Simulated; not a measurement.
# The perfect SiC wire along [100], 6 atoms a period, H-terminated, part 2 of 3

Aim: is the SiC wire along [100], 6 atoms a period, H-terminated a metal or a semiconductor?

DFT PBE, plane waves, PAW; relaxation of a wire's period (the session's first sound run).

So far. Step 2 (Relaxation of atoms and period): The cell's length comes to 4.689 Å with spin left out.

### 3. Bands of the perfect wire

This step: DFT PBE, plane waves, PAW; channels and complex bands of a perfect wire.

At the relaxed period the Bloch states of the perfect wire are found at each energy: those that move forward count the open channels, and those that decay describe how a disturbance dies away inside the wire itself. An energy step of 0.035 eV is under the 0.039 eV that the program asks for its thermal average at 300 K.

input.yaml reads:

```yaml
crystal:
  lattice:
    - [11.58, 0.0, 0.0]
    - [0.0, 11.58, 0.0]
    - [0.0, 0.0, 4.688627929]
  atoms:
    - { symbol: Si, position: [0.445245954, 0.445245954, 0.994005888] }
    - { symbol: H, position: [0.58929235, 0.58929235, 0.135618358] }
    - { symbol: H, position: [0.366535152, 0.366535152, 0.159116039] }
    - { symbol: C, position: [0.532023949, 0.532023949, 0.260470849] }
    - { symbol: H, position: [0.363024068, 0.703491622, 0.318403933] }
    - { symbol: H, position: [0.703491622, 0.363024068, 0.318403933] }
    - { symbol: Si, position: [0.441382864, 0.629153842, 0.494877126] }
    - { symbol: Si, position: [0.629153842, 0.441382864, 0.494877126] }
    - { symbol: H, position: [0.295016696, 0.485746816, 0.636600237] }
    - { symbol: H, position: [0.485746816, 0.295016696, 0.636600237] }
    - { symbol: H, position: [0.519859671, 0.709479843, 0.654396935] }
    - { symbol: H, position: [0.709479843, 0.519859671, 0.654396935] }
    - { symbol: C, position: [0.35494697, 0.541362102, 0.757036546] }
    - { symbol: C, position: [0.541362102, 0.35494697, 0.757036546] }
    - { symbol: H, position: [0.301698019, 0.599822072, 0.887147303] }
    - { symbol: H, position: [0.599822072, 0.301698019, 0.887147303] }
kpoints:
  mp_grid: { grid: [1, 1, 18] }
  band_path: { path: ["Γ", Z], npoints: 50 }
scf:
  occupations: { method: fermi_dirac, width: 0.05 }
hamiltonian:
  xc: pbe
output:
  transmission:
    e_range: [-2, 2]
    de: 0.035
    kmesh: [1, 1]
    reduced_basis: true
    leads: [[0, 0]]
  dos: { e_range: [-5, 4] }
  write_potential: true
  write_density: true
  volumetric_format: npy
  elf: true
```

Launch:

```
dft run input.yaml --threads 4 --pin off --max-ram 16384MiB --backend cpu --events-out ev --progress --plain --runs-dir out
```

Numbers of over 12 decimals in the logs are rounded to 6 here.

What it wrote:

```text
[...]
Crystal: 16 atoms, lattice volume = 628.728 Å³
Basis set: ecut = 420 eV, 12279 PW (Γ)
Bands: 33, of which v1, the nominal top of the filled ones, is band 17 counted from 1 (16 counted from 0)
Symmetry: 2 space group operations
[...]
k-points: 10 of 18 (time reversal used)
[...]
SCF iter   1: F=—  HF=-2820.831648 eV  |F-HF|=—  |Δ(HF+E_count)|=         —  Δρ=2.10e-3  dr2=3.25e-2  ethr=1.77e-3  ⟨swp⟩=8.6  Hψ=2255  notcnv=0  defer=15
[...]
SCF iter   7: F=-2820.838389 eV  HF=-2820.838389 eV  |F-HF|=1.92e-7  |Δ(HF+E_count)|=   1.34e-7  Δρ=2.82e-6  dr2=4.28e-8  ethr=2.94e-10  ⟨swp⟩=13.7  Hψ=2222  notcnv=0
SCF 1 converged in 7 iterations: F = -2820.838389 eV  dr2 = 4.28e-8
[...]
NSCF: frozen V_eff on 51 k-points
transmission: 6 of 36 steps passed
transmission: 12 of 36 steps passed
[...]
transmission: 36 of 36 steps passed
WARN: The output density's exchange-correlation potential varies sharply where the density is thin. Do not read a vacuum level from v_tot or v_xc, or from such a field of the output density. On a cell that repeats whose density bears no net charge and no dipole along the vacuum's axis use v_es (v_loc + v_h of the components); under efield.dipole_correction with no amplitude use v_es + v_field, which holds any externa [...]
Second SCF, for the conductance: iteration 1, dr2 7.822e-8 eV
Second SCF, for the conductance: iteration 2, dr2 2.301e-8 eV
Second SCF, for the conductance: iteration 3, dr2 4.814e-9 eV
transmission: 6 of 36 steps passed
transmission: 12 of 36 steps passed
[...]
transmission: 36 of 36 steps passed
SCF converged after 7 iterations
Free energy (F): -2820.838389 eV
[...]
Internal energy: -2820.838389 eV  (E = F + TS)
E sigma→0 (E₀):  -2820.838389 eV
Fermi energy:    -2.207971 eV
[...]
--- Band table (eV; the first three rows and the last of 10) ---
  k-point 0: bands = [... 13 lower, -6.0342, -5.3136, -5.1715, -4.9228, 0.4852, 0.8372, 1.0150, 1.1938, ... 12 higher]
  k-point 1: bands = [... 13 lower, -6.0293, -5.3152, -5.1803, -4.9343, 0.5118, 0.8284, 1.0303, 1.2138, ... 12 higher]
  k-point 2: bands = [... 13 lower, -6.0145, -5.3234, -5.2016, -4.9685, 0.5895, 0.8186, 1.0757, 1.2706, ... 12 higher]
  k-point 9: bands = [... 13 lower, -5.6536, -5.5554, -5.4206, -5.2587, 1.1668, 1.5977, 1.8341, 2.1479, ... 12 higher]
--- Transmission ---
  basis      : 1185 plane waves across, 6 finite elements along
  points     : 1, standing for a mesh of 1 x 1
  filling    : by a second SCF (3 iterations) under fermi_dirac of width 0.025852 eV on a mesh of 1 x 1 x 18, whose Fermi level is -2.213331 eV
  energies   : 115 from -2.000000 to 1.990000 eV about the Fermi level, 0.035000 eV apart; the leads are filled to 0.000000 eV, and channels, transmission and decay are at -0.005000 eV
  crystal 0  : Si3H10C3, at the sites [0, 0], period 4.6886 Å: whole cells are its period
    offset         : up to 0.0000 Å between an atom of the period and one for which it stands
    channels       : 0.000000e0 a spin
    conductance    : none, crystal 0 has no channel at the energies, or these end too early or step too widely for 300 K: set another output.transmission.e_range or a lower de, or, where they end at an eighth of basis.ecutwfc, a higher one
    slowest decay  : 0.5137 /Å at (0.0000, 0.0000)
```

It took 6 min on 4 threads of Arm Neoverse V2, shared host; peak memory 1.7 GiB; 20 min of CPU time.

This step gave:

```yaml
channels_at_the_energy_nearest_the_fermi_level_one_spin: 0
slowest_decay_in_the_lead_at_the_energy_nearest_the_fermi_level: 0.5137 Å⁻¹
band_gap: 5.408 eV
```

The open channels of the lead, one spin stays at 0 for energy from -2 to 1.99 eV.

The slowest values at each energy, most degenerate partners merged, listed up to 1.5 1/Å. The Im kz of the slowest decaying states by energy, zero at the Fermi level:

```
energy (eV)  decay 1 (Å⁻¹)  decay 2 (Å⁻¹)  decay 3 (Å⁻¹)  decay 4 (Å⁻¹)
    -2.0000          0.489          0.530          0.544          0.554
    -1.7550          0.496          0.524          0.533          0.571
    -1.5100          0.501          0.536          0.551          0.583
    -1.2650          0.514          0.536          0.559          0.594
    -0.9850          0.535          0.545          0.611          0.658
    -0.7400          0.532          0.549          0.618          0.732
    -0.4950          0.528          0.551          0.608          0.793
    -0.2500          0.522          0.550          0.599          0.786
    -0.0050          0.514          0.547          0.589          0.778
     0.2400          0.504          0.541          0.578          0.769
     0.4850          0.493          0.534          0.567          0.758
     0.7650          0.477          0.523          0.552          0.745
     1.0100          0.462          0.511          0.517          0.557
     1.2550          0.444          0.481          0.497          0.562
     1.5000          0.423          0.445          0.480          0.572
     1.7450          0.399          0.404          0.461          0.569
```

The electronic bands at the labelled points (eV, zero at the Fermi level):

```
  point  band 14  band 15  band 16  band 17  band 18  band 19  band 20  band 21
      Γ    -3.83    -3.11    -2.96    -2.71     2.69     3.05     3.22     3.40
halfway    -3.72    -3.22    -3.01    -2.93     3.15     3.18     3.49     3.71
      Z    -3.45    -3.35    -3.21    -3.05     3.37     3.81     4.04     4.36
```

ELF in the ca plane at fractional y = 0.355, with atoms of H and C within 0.2 Å of it. It is the smooth field of the valence electrons, not physical close to the nuclei.

Ten even steps from '0' (0.00 × 1e-1) to '9' (10.00 × 1e-1), each cell a mean:
```
00000000000000
00000000000000
00122100000000
01576520000000
04899973000000
06999996200000
05999997300000
02799996321121
20279874555566
40013336887787
41000136762367
52000015764577
43331004677776
68986101333444
99999500000125
99999710000016
89999400000004
58995100000001
03441000000000
00000000000000
00000000000000
00000000000000
00000000000000
00000000000000
```
Columns run along c (4.7 Å), rows up along a (11.6 Å). Atoms in or near the plane, at fractional coordinates: H at (0.16, 0.37), H at (0.32, 0.70), C at (0.76, 0.54).

Electrostatic potential energy in the ca plane at fractional y = 0.355, with atoms of H and C within 0.2 Å of it. With pseudopotentials it is smooth inside the atoms' cores, unlike the true potential.

Ten even steps from '_' (-25 eV) to '@' (2 eV), each cell a mean:
```
@@@@@@@@@@@@@@@@@@@@@@@@@@@@
@@@@@@@@@@@@@@@@@@@@@@@@@@@@
@@@@@@@@@@@@@@@@@@@@@@@@@@@@
@@@@@@@@@@@@@@@@@@@@@@@@@@@@
@@@@@@@@@@@@@@@@@@@@@@@@@@@@
@@@@@@@@%%@@@@@@@@@@@@@@@@@@
@@@@@@**..--%%@@@@@@@@@@@@@@
@@@@@@##::--######%%@@@@@@@@
@@@@@@@@%%##******##%%%%%%@@
@@@@@@@@%%##******++----++%%
@@@@@@@@@@%%%%%%++______..##
%%%%%%@@@@@@@@%%**..____::##
**##%%@@@@@@@@@@%%##****####
**##%%%%@@@@@@@@@@@@@@%%##**
##++::++@@@@@@@@@@@@@@@@%%%%
%%++::++@@@@@@@@@@@@@@@@@@@@
@@@@@@@@@@@@@@@@@@@@@@@@@@@@
@@@@@@@@@@@@@@@@@@@@@@@@@@@@
@@@@@@@@@@@@@@@@@@@@@@@@@@@@
@@@@@@@@@@@@@@@@@@@@@@@@@@@@
@@@@@@@@@@@@@@@@@@@@@@@@@@@@
@@@@@@@@@@@@@@@@@@@@@@@@@@@@
@@@@@@@@@@@@@@@@@@@@@@@@@@@@
@@@@@@@@@@@@@@@@@@@@@@@@@@@@
```
Columns run along c (4.7 Å; values clipped at the 3rd and 97th percentile), rows up along a (11.6 Å). Atoms in or near the plane, at fractional coordinates: H at (0.16, 0.37), H at (0.32, 0.70), C at (0.76, 0.54).

Valence density in the ca plane at fractional y = 0.355, with atoms of H and C within 0.2 Å of it. It is the smooth field of the valence electrons, not physical close to the nuclei.

Ten steps, logarithmic in the rise over the least value, from '0' (0.0 e/Å³) to '9' (1.8 e/Å³), each cell a mean:
```
00000000000000
00000000000000
00000000000000
00000000000000
00112211000000
01245543110000
12468864321100
22468875443322
32356666666654
43234456788886
53222346899997
54322235799987
55432224677776
66653212345555
68875311122345
57874210001124
34442100000112
11111000000000
00000000000000
00000000000000
00000000000000
00000000000000
00000000000000
00000000000000
```
Columns run along c (4.7 Å), rows up along a (11.6 Å). Atoms in or near the plane, at fractional coordinates: H at (0.16, 0.37), H at (0.32, 0.70), C at (0.76, 0.54).

By hand: a barrier of this wire, of length L, would pass T ∝ exp(−2κL) at this energy; with κ = 0.514 Å⁻¹ one decade takes ln 10 / (2κ) = 2.24 Å.

At the computed energy nearest the Fermi level there are 0 channels a spin; the gap is 5.41 eV.

### 4. Another level of theory, level LDA, cutoff 420 eV

This step: DFT LDA, plane waves, PAW; bands of a perfect wire at the PBE geometry.

The atoms stay at the PBE geometry and the functional changes. At fixed atoms LDA and the gradient-corrected functionals usually give like bands; this run checks that. Against the first PBE run of this kind, the mesh along the wire has 13 points against 18.

Edit input.yaml of step 3 so:

```diff
@@ -23,3 +23,3 @@
 kpoints:
-  mp_grid: { grid: [1, 1, 18] }
+  mp_grid: { grid: [1, 1, 13] }
   band_path: { path: ["Γ", Z], npoints: 50 }
@@ -28,14 +28,2 @@
 hamiltonian:
-  xc: pbe
-output:
-  transmission:
-    e_range: [-2, 2]
-    de: 0.035
-    kmesh: [1, 1]
-    reduced_basis: true
-    leads: [[0, 0]]
-  dos: { e_range: [-5, 4] }
-  write_potential: true
-  write_density: true
-  volumetric_format: npy
-  elf: true
+  xc: lda
```

What it wrote:

```text
[...]
Crystal: 16 atoms, lattice volume = 628.728 Å³
Basis set: ecut = 420 eV, 12279 PW (Γ)
Bands: 33, of which v1, the nominal top of the filled ones, is band 17 counted from 1 (16 counted from 0)
Symmetry: 2 space group operations
[...]
k-points: 7 of 13 (time reversal used)
[...]
SCF iter   1: F=—  HF=-2711.981485 eV  |F-HF|=—  |Δ(HF+E_count)|=         —  Δρ=4.41e-3  dr2=9.25e-2  ethr=1.77e-3  ⟨swp⟩=8.9  Hψ=1587  notcnv=0  defer=10
[...]
SCF iter   7: F=-2711.966651 eV  HF=-2711.966651 eV  |F-HF|=2.99e-9  |Δ(HF+E_count)|=   3.63e-8  Δρ=2.29e-6  dr2=4.46e-8  ethr=2.94e-10  ⟨swp⟩=15.7  Hψ=1577  notcnv=0
SCF 1 converged in 7 iterations: F = -2711.966651 eV  dr2 = 4.46e-8
[...]
SCF converged after 7 iterations
Free energy (F): -2711.966651 eV
[...]
Internal energy: -2711.966651 eV  (E = F + TS)
E sigma→0 (E₀):  -2711.966651 eV
Fermi energy:    -2.335091 eV
[...]
--- Band table (eV; the first three rows and the last of 7) ---
  k-point 0: bands = [... 13 lower, -6.1090, -5.4052, -5.2189, -5.0040, 0.3120, 0.5885, 0.8217, 1.0193, ... 12 higher]
  k-point 1: bands = [... 13 lower, -6.0999, -5.4066, -5.2397, -5.0269, 0.3661, 0.5676, 0.8480, 1.0583, ... 12 higher]
  k-point 2: bands = [... 13 lower, -6.0729, -5.4200, -5.2863, -5.0939, 0.5181, 0.5645, 0.9230, 1.1641, ... 12 higher]
  k-point 6: bands = [... 13 lower, -5.7907, -5.6117, -5.5333, -5.3293, 0.8861, 1.3367, 1.4849, 1.9054, ... 12 higher]
```

Elapsed: 19 s, on 4 threads; peak memory 1.1 GiB; 75 s of CPU time.

This step gave:

* band gap: 5.316 eV

Electronic bands along the path, in eV, zero at the Fermi level:

```
  point  band 14  band 15  band 16  band 17  band 18  band 19  band 20  band 21
      Γ    -3.77    -3.07    -2.88    -2.67     2.65     2.92     3.16     3.35
halfway    -3.68    -3.16    -2.98    -2.90     3.04     3.11     3.39     3.68
      Z    -3.43    -3.31    -3.19    -3.00     3.23     3.65     3.88     4.30
```

The gap is 5.32 eV, against 5.41 eV under PBE at the relaxed period.

### 5. Levels at the same atoms, level PBEsol, cutoff 420 eV

This step: DFT PBEsol, plane waves, PAW; bands of a perfect wire at the PBE geometry.

The atoms stay at the PBE geometry and the functional changes. At fixed atoms LDA and the gradient-corrected functionals usually give like bands; this run checks that. Against the first PBE run of this kind, the mesh along the wire has 13 points against 18.

Edit input.yaml of step 4 so:

```diff
@@ -28,2 +28,2 @@
 hamiltonian:
-  xc: lda
+  xc: pbesol
```

What it wrote:

```text
[...]
Crystal: 16 atoms, lattice volume = 628.728 Å³
Basis set: ecut = 420 eV, 12279 PW (Γ)
Bands: 33, of which v1, the nominal top of the filled ones, is band 17 counted from 1 (16 counted from 0)
Symmetry: 2 space group operations
[...]
k-points: 7 of 13 (time reversal used)
[...]
--- Band table (eV; the first three rows and the last of 7) ---
  k-point 0: bands = [... 13 lower, -5.9881, -5.2740, -5.1070, -4.8764, 0.4850, 0.8046, 1.0323, 1.1585, ... 12 higher]
  k-point 1: bands = [... 13 lower, -5.9793, -5.2760, -5.1259, -4.8991, 0.5377, 0.7893, 1.0600, 1.1976, ... 12 higher]
  k-point 2: bands = [... 13 lower, -5.9527, -5.2932, -5.1652, -4.9653, 0.6872, 0.7959, 1.1402, 1.3033, ... 12 higher]
  k-point 6: bands = [... 13 lower, -5.6543, -5.4829, -5.3981, -5.2029, 1.1425, 1.5835, 1.7448, 2.0973, ... 12 higher]
[key lines of the parts left out:]
SCF converged after 7 iterations
Free energy (F): -2762.525071 eV
Fermi energy:    -2.184731 eV
```

It took 19 s on 4 threads; peak memory 1.1 GiB; 76 s of CPU time.

The gap is 5.36 eV, against 5.41 eV under PBE at the relaxed period.

### 6. Levels at the same atoms, level r2SCAN, cutoff 500 eV

This step: DFT r2SCAN, plane waves, PAW; bands of a perfect wire at the PBE geometry.

The atoms stay at the PBE geometry and the functional changes. r2SCAN also reads the kinetic-energy density; it often gives larger moments and wider gaps than PBE, at a higher cost. Against the first PBE run of this kind, the cutoff is 500 eV against 420 and the mesh along the wire has 13 points against 18.

Edit input.yaml of step 5 so:

```diff
@@ -28,2 +28,2 @@
 hamiltonian:
-  xc: pbesol
+  xc: r2scan
```

What it wrote:

```text
[...]
Crystal: 16 atoms, lattice volume = 628.728 Å³
Basis set: ecut = 500 eV, 16005 PW (Γ), exchange–correlation on 360×360×144 points (64 copies of the dense FFT grid, shifted against one another)
Bands: 33, of which v1, the nominal top of the filled ones, is band 17 counted from 1 (16 counted from 0)
Symmetry: 2 space group operations
[...]
k-points: 7 of 13 (time reversal used)
[...]
--- Band table (eV; the first three rows and the last of 7) ---
  k-point 0: bands = [... 13 lower, -6.3545, -5.5898, -5.4546, -5.1849, 0.8954, 1.1776, 1.4778, 1.6243, ... 12 higher]
  k-point 1: bands = [... 13 lower, -6.3449, -5.5940, -5.4700, -5.2078, 0.9515, 1.1654, 1.5073, 1.6620, ... 12 higher]
  k-point 2: bands = [... 13 lower, -6.3149, -5.6222, -5.4951, -5.2747, 1.1106, 1.1780, 1.5902, 1.7653, ... 12 higher]
  k-point 6: bands = [... 13 lower, -5.9798, -5.8003, -5.7120, -5.5328, 1.5543, 1.9976, 2.1636, 2.5457, ... 12 higher]
[key lines of the parts left out:]
SCF converged after 7 iterations
Free energy (F): -2833.766076 eV
Fermi energy:    -2.133443 eV
```

Wall time 41 s (4 threads); peak memory 2.1 GiB.

Electronic bands along the path, in eV, zero at the Fermi level:

```
  point  band 14  band 15  band 16  band 17  band 18  band 19  band 20  band 21
      Γ    -4.22    -3.46    -3.32    -3.05     3.03     3.31     3.61     3.76
halfway    -4.11    -3.58    -3.36    -3.28     3.47     3.53     3.85     4.10
      Z    -3.81    -3.70    -3.57    -3.41     3.69     4.11     4.37     4.72
```

The gap is 6.08 eV, against 5.41 eV under PBE at the relaxed period.

### 7. Side by side

Times are for 4 threads of Arm Neoverse V2, shared host. The runs compared:

```
no.   level  band gap (eV)  time  memory (GiB)
  1     LDA          5.316  19 s           1.1
  2  PBEsol          5.361  19 s           1.1
  3  r2SCAN          6.080  41 s           2.1
```

(Continued in part 3 of 3.)

[Logs are printed without paths, hosts, clocks, repeated set-up lines and the standing remarks that a program may print on its own settings, such as how far it seeks lower states.]

[Hosts, paths, dates, database ids (printed as entryN), source tags and the programs' standing remarks are cut or masked in the printed files.]
